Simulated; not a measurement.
# From HSE06 to G0W0: ZrSeS (1T monolayer), part 2 of 2

Wanted: the gap of ZrSeS (1T monolayer) with a many-body correction, and the time that it takes.

HSE06, then G0W0 on it, plane waves, PAW. Known limits of the many-body steps: finite bands, screening cutoff and k mesh; no spin-orbit coupling in G0W0.

So far. Step 2 (HSE06 levels on the mesh and at listed points): Over mesh and listed points the gap is 1.229 eV, from k = Γ to k = (0.500, 0.000, 0.000). The least direct gap found is 2.004 eV, at k = Γ.

In doubt: masses and optical values from hybrid runs of this build are listed as unsure, which bears on the screening that GW takes from such a start.

## (3) G0W0 on the 6×6×1 mesh

G0W0 replaces the xc potential by a self-energy built once from the orbitals of the start. Levels are corrected in the window of bands that the input names, at points of the mesh.

This step: G0W0 on HSE06, plane waves, PAW; PAW set soft_1.

input.yaml

```yaml
crystal:
  lattice:
    - [3.6593573383, 0.0, 0.0]
    - [-1.8296786691, 3.1690964165, 0.0]
    - [0.0, 0.0, 29.3]
  atoms:
    - { symbol: Zr, position: [0.0, 0.0, 0.5040605163] }
    - { symbol: S, position: [0.3333333333, 0.6666666667, 0.5518313678] }
    - { symbol: Se, position: [0.6666666667, 0.3333333333, 0.4481686322] }
  periodic: [true, true, false]
kpoints:
  mp_grid: { grid: [6, 6, 1] }
hamiltonian:
  xc: hse06
  pseudopotentials: { kind: paw, paw: { folder: soft_1 } }
scf:
  occupations: { method: fixed }
gw:
  n_empty_bands: 232
  ecut_chi: 45
  qp_bands: [v2, c2]
  qp_kpoints: band_edges
  screening: { model: contour_deformation }
```

Run with:

```console
$ dft run input.yaml --threads 4 --pin off --max-ram 17510MiB --backend cpu --events-out ev --progress --plain --runs-dir out
```

Numbers of over 12 decimals in the logs are rounded to 6 here.

What it wrote:

```text
[...]
Crystal: 3 atoms, lattice volume = 339.788 Å³
Basis set: ecut = 420 eV, 6577 PW (Γ)
Bands: 21, of which v1, the nominal top of the filled ones, is band 17 counted from 1 (16 counted from 0)
Symmetry: 6 space group operations
[...]
k-points: 7 of 36 (time reversal used)
[...]
SCF iter   8: F=-10559.330831 eV  HF=-10559.330837 eV  |F-HF|=5.24e-6  |Δ(HF+E_count)|=   3.34e-5  Δρ=8.25e-5  dr2=1.70e-5  ethr=4.98e-7  ⟨swp⟩=2.9  Hψ=338  notcnv=0
SCF 1 stopped early in 8 iterations: F = -10559.330831 eV  dr2 = 1.70e-5
[...]
Frozen-core exchange: fock
SCF iter   1: F=—  HF=-10564.015149 eV  |F-HF|=—  |Δ(HF+E_count)|=         —  Δρ=4.00e-3  dr2=1.83e-1  ethr=4.99e-7  ⟨swp⟩=12.0  Hψ=908  notcnv=1
[...]
SCF iter   7: F=-10563.980245 eV  HF=-10563.980246 eV  |F-HF|=8.81e-7  |Δ(HF+E_count)|=   2.19e-6  Δρ=1.20e-5  dr2=5.31e-6  ethr=6.15e-8  ⟨swp⟩=4.0  Hψ=431  notcnv=0
SCF 2 stopped early in 7 iterations: F = -10563.980245 eV  dr2 = 5.31e-6
hybrid outer 1: dexx = +1.430e-2 eV, tail = 7.83e-5 eV
[...]
Frozen-core exchange: fock
SCF iter   1: F=—  HF=-10563.980363 eV  |F-HF|=—  |Δ(HF+E_count)|=         —  Δρ=3.56e-5  dr2=1.19e-5  ethr=1.15e-6  ⟨swp⟩=2.4  Hψ=332  notcnv=0
[...]
SCF iter   4: F=-10563.980364 eV  HF=-10563.980364 eV  |F-HF|=1.87e-8  |Δ(HF+E_count)|=   1.29e-7  Δρ=2.23e-6  dr2=2.61e-8  ethr=3.87e-11  ⟨swp⟩=4.6  Hψ=818  notcnv=0
SCF 3 converged in 4 iterations: F = -10563.980364 eV  dr2 = 2.61e-8
[...]
NSCF: frozen V_eff on 7 k-points
Exchange-term sweep: 0 of 7 (spin, k) points
Exchange-term sweep: 1 of 7 (spin, k) points
Exchange-term sweep: 2 of 7 (spin, k) points
Exchange-term sweep: 3 of 7 (spin, k) points
Exchange-term sweep: 4 of 7 (spin, k) points
Exchange-term sweep: 5 of 7 (spin, k) points
Exchange-term sweep: 6 of 7 (spin, k) points
Exchange-term sweep: 7 of 7 (spin, k) points
G₀W₀ screening: q 1/7
[... further progress lines ...]
[...]
Free energy (F): -10563.980364 eV
Frozen-core exchange: fock
[...]
Internal energy: -10563.980364 eV  (E = F + TS)
E sigma→0 (E₀):  -10563.980364 eV
Fermi energy:    -6.253329 eV
[...]
--- Band table (eV; the first three rows and the last of 7) ---
  k-point 0: bands = [... 13 lower, -9.5663, -7.7098, -6.2533, -6.2533, -4.2496, -4.2496]
  k-point 1: bands = [... 13 lower, -9.4405, -8.0467, -7.1951, -6.9354, -4.3054, -3.3965]
  k-point 2: bands = [... 13 lower, -9.4352, -9.3704, -7.6577, -7.4269, -4.8119, -2.5829]
  k-point 6: bands = [... 13 lower, -10.1678, -8.9316, -8.6363, -8.6114, -3.3177, -2.8315]
  the weakly bound empty levels are not read free of the cell's end (exact_exchange)
  guard bands above this table: 2 of the run's 21 bands. The solve was not asked for them (output.publish_guard_bands: true or output.eigenvalues: true publishes all)
--- G₀W₀: contour deformation, 7 samples at zero and on the imaginary axis and 2 off it, 36 q-points, 232 empty bands' worth ---
  eigenvalues of the whole cell's RPA ε∞ on this k-mesh (on a slab, of 1 + 4πα/V) = 1.1578, 3.0999, 3.0999; static W/v taken at q = 0 is 0.527285
  gw.qp_kpoints: band_edges: 6 of 7 stored k-points solved, in 1 pass; an edge of the gap read off the rows below is read off those points alone
    valence top: of the k-points left out ik 5 came nearest to being solved in a further pass, in band 17 (counted from 1, as in the quasiparticle table): it holds the edge there only if its correction is more favourable than any solved in that band by at least 1.740 eV; those differ by 0.088 eV
    conduction bottom: of the k-points left out ik 5 came nearest to being solved in a further pass, in band 18 (counted from 1, as in the quasiparticle table): it holds the edge there only if its correction is more favourable than any solved in that band by at least 0.895 eV; those differ by 0.073 eV
    ik  band        ε_KS         Σx   Σc(E_QP)       V_xc       Z   E_QP_lin       E_QP  E_QP is
     0    16     -6.2533   -17.7576     1.5772   -16.2928  0.7581    -6.1412    -6.1409  root
     0    17     -6.2533   -17.7576     1.5772   -16.2928  0.7581    -6.1412    -6.1409  root
     0    18     -4.2496   -10.1599    -4.2352   -15.0916  0.7475    -3.5359    -3.5531  root
     0    19     -4.2496   -10.1599    -4.2352   -15.0916  0.7475    -3.5359    -3.5531  root
     1    16     -7.1951   -17.2137     1.9559   -15.2757  0.7464    -7.1772    -7.1772  root
     1    17     -6.9354   -17.2442     1.4766   -15.8473  0.7514    -6.8558    -6.8556  root
     1    18     -4.3054    -9.9296    -4.0000   -14.5955  0.7493    -3.6240    -3.6394  root
     1    19     -3.3965   -10.5977    -4.3357   -15.6160  0.7341    -2.6945    -2.7139  root
     2    16     -7.6577   -17.4618     2.1022   -15.3931  0.7396    -7.6243    -7.6242  root
     2    17     -7.4269   -17.5100     1.8159   -15.7573  0.7454    -7.3638    -7.3636  root
     2    18     -4.8119    -9.5753    -3.7304   -13.9413  0.7544    -4.1632    -4.1764  root
     2    19     -2.5829   -10.5748    -4.9219   -16.1660  0.7189    -1.8946    -1.9137  root
     3    16     -8.0580   -17.3968     2.2172   -15.1848  0.7335    -8.0529    -8.0529  root
     3    17     -7.4507   -17.7469     1.9837   -15.8241  0.7459    -7.3899    -7.3898  root
     3    18     -5.0242    -9.7021    -3.5951   -13.9380  0.7555    -4.3703    -4.3834  root
     3    19     -2.2879   -10.8812    -5.2254   -16.8018  0.7172    -1.5701    -1.5927  root
     4    16     -8.0472   -17.1116     1.8113   -15.3741  0.7323    -7.9736    -7.9733  root
     4    17     -7.2843   -17.6331     2.0373   -15.6422  0.7442    -7.2379    -7.2378  root
     4    18     -3.9205    -9.7546    -4.2000   -14.5907  0.7426    -3.2683    -3.2843  root
     4    19     -3.4991   -10.0528    -4.0172   -14.7179  0.7388    -2.8353    -2.8513  root
     6    16     -8.6363   -17.6220     2.2517   -15.4434  0.7173    -8.5633    -8.5631  root
     6    17     -8.6114   -17.5853     2.4993   -15.1104  0.7214    -8.5870    -8.5869  root
     6    18     -3.3177    -9.6371    -4.7059   -14.9668  0.7352    -2.6771    -2.6939  root
     6    19     -2.8315   -10.3662    -4.5295   -15.5564  0.7221    -2.1549    -2.1707  root
```

Run time: 5.6 min. Hardware: 4 threads of Arm Neoverse V1, shared host; peak memory 4.8 GiB.

This step gave:

```yaml
bands_summed: 249
plane_waves_in_the_screening_matrix: 201
q_points_in_the_mesh: 36
g0w0_gap_over_the_corrected_points: 1.757 eV
k_of_the_valence_top: 0, 0, 0
k_of_the_conduction_bottom: 0, -0.5, 0
starting_gap_on_the_mesh: 1.229 eV
z_at_the_valence_top: 0.7581
z_at_the_conduction_bottom: 0.7555
least_direct_g0w0_gap_over_the_corrected_points: 2.588 eV
```

Over 6 of 7 irreducible mesh points the G0W0 gap is 1.757 eV, from k = Γ to k = (0.000, -0.500, 0.000). The HSE06 gap of this run on the mesh is 1.229 eV. The two states that bound the G0W0 gap lie that far apart at the start, so the correction of the gap is 1.757 − 1.229 = +0.528 eV.

Labels follow the order of the start: v1 is the top filled band, c1 the lowest empty one; levels that stay degenerate share a row, the window can cut a multiplet, doubted levels are not marked in this list, bands outside the window were not corrected, and the list may be a part of the corrected levels. Levels before and after the correction, in eV, zero at the valence-band top of each column:

|  | conduction bottom | valence top |
| --- | --- | --- |
| HSE06 | 1.23 | 0.00 |
| G0W0 | 1.76 | 0.00 |

|  | level | occupation | energy (eV) |
| --- | --- | --- | --- |
| HSE06 | Γ v2-v1 | 2 | 0.000 |
| HSE06 | Γ c1-c2 | 0 | 2.004 |
| HSE06 | (0 -0.5 0) v2 | 2 | -1.805 |
| HSE06 | (0 -0.5 0) v1 | 2 | -1.197 |
| HSE06 | (0 -0.5 0) c1 | 0 | 1.229 |
| HSE06 | (0 -0.5 0) c2 | 0 | 3.965 |
| G0W0 | Γ v2-v1 | 2 | 0.000 |
| G0W0 | Γ c1-c2 | 0 | 2.588 |
| G0W0 | (0 -0.5 0) v2 | 2 | -1.912 |
| G0W0 | (0 -0.5 0) v1 | 2 | -1.249 |
| G0W0 | (0 -0.5 0) c1 | 0 | 1.757 |
| G0W0 | (0 -0.5 0) c2 | 0 | 4.548 |

The parts of the quasiparticle energy for the two states that bound the G0W0 gap, in eV on the run's own scale (QP = start + Σx + Σc − Vxc, with Σc at the quasiparticle energy):

| edge | k | band | start | Σx | Σc | Vxc | Z | QP |
| --- | --- | --- | --- | --- | --- | --- | --- | --- |
| valence top | Γ | 16 | −6.253 | −17.758 | 1.577 | −16.293 | 0.758 | −6.141 |
| conduction bottom | (0.000, -0.500, 0.000) | 18 | −5.024 | −9.702 | −3.595 | −13.938 | 0.755 | −4.383 |

For a hybrid start, Vxc holds its share of exact exchange.

## (4) Side by side

Each gap is the least one over the points named; times are wall times on shared hosts, not benchmarks. A G0W0 time includes the run's own self-consistent start. Runs with listed points see these and the mesh alone, so an edge that moves elsewhere is missed. Symmetry makes (0.500, 0.000, 0.000) and (0.000, -0.500, 0.000) one point.

| level | mesh | files, cutoff | bands summed, screening | points | gap (eV) | valence top | conduction bottom | least direct gap (eV) | time |
| --- | --- | --- | --- | --- | --- | --- | --- | --- | --- |
| HSE06 | 6×6×1 | soft_1 PAW, 420 eV | - | mesh and listed points | 1.229 | Γ | (0.500, 0.000, 0.000) | 2.004 | 91 s |
| G0W0@HSE06 | 6×6×1 | soft_1 PAW, 420 eV | 249, 45 eV | 6 of 7 irreducible mesh points | 1.757 | Γ | (0.000, -0.500, 0.000) | 2.588 | 5.6 min |

## (5) Summary of results

```
HSE06 gap over mesh and listed points              : 1.229 eV, from k = Γ to k = (0.500, 0.000, 0.000)
G0W0@HSE06 gap over 6 of 7 irreducible mesh points : 1.757 eV, from k = Γ to k = (0.000, -0.500, 0.000)
GW settings                                        : 6×6×1 mesh, 232 empty bands, screening to 45 eV, PAW set soft_1 files
known limits                                       : finite bands, screening cutoff and k mesh; no spin-orbit coupling in G0W0
```

What this shows: Over 6 of 7 irreducible mesh points the G0W0 gap is 1.757 eV, from k = Γ to k = (0.000, -0.500, 0.000). The HSE06 gap of this run on the mesh is 1.229 eV. The two states that bound the G0W0 gap lie that far apart at the start, so the correction of the gap is 1.757 − 1.229 = +0.528 eV. The valence state moves by −6.141 − (−6.253) = +0.112 eV and the conduction state by −4.383 − (−5.024) = +0.641 eV, on the run's own scale; how far single levels stand from their limit in bands is not shown. Both edges that HSE06 shows over mesh and listed points lie at k points where levels were corrected. Levels at other points were not corrected, so a lower G0W0 gap elsewhere in the zone is not ruled out. No second run with other bands and screening cutoff is shown, so the distance to the basis limit is not known. On another start, G0W0@PBEsol runs of this series (6×6×1 mesh, soft_1 PAW; not shown as steps) give 1.267 eV with 219 bands and 41 eV and 1.355 eV with 518 bands and 75 eV. G0W0 on other starts in this series, not shown as steps and not all at these settings: 1.267 eV on PBEsol (6×6×1, soft_1 PAW, 219 bands, 41 eV). Two runs of this series at another level, not shown as steps, test spin-orbit coupling. PBEsol+SOC against PBEsol: 0.366 − 0.481 = −0.115 eV, with the same mesh, set of files (read in its fully relativistic form for the spin-orbit run) and cutoff, and both edges at the same k points. The spin-orbit run sees mesh and listed points alone, so its gap is an upper bound: the coupling can move an edge off these points, the more so as this crystal has no centre of inversion, and the change over the zone, its sign included where it is small, is not known. What spin-orbit coupling does to the G0W0 levels was not computed, so no sum with the G0W0 gap is formed. The G0W0 runs are scalar-relativistic. No pair of G0W0 runs that differ in the mesh alone is shown (6×6×1 is a supercell whose nearest images lie 22 Å apart), so the error from the mesh is not known here. G0W0 is shown with one set of atomic data (soft_1 PAW), so the error from the files is not known here.

[Paths, hosts, dates, memory and timing lines, banners, echoed tables and standing remarks are left out of the program output.]

[Logs are printed without paths, hosts, clocks, repeated set-up lines and the standing remarks that a program may print on its own settings, such as how far it seeks lower states.]

[Runs of the session that timed out or met a known fault of the program may be left out.]

[Cells called generated may have been cut or substituted from an entry of the Crystallography Open Database or the Materials Project.]

[Hosts, paths, dates, database ids (printed as entryN), source tags and the programs' standing remarks are cut or masked in the printed files.]
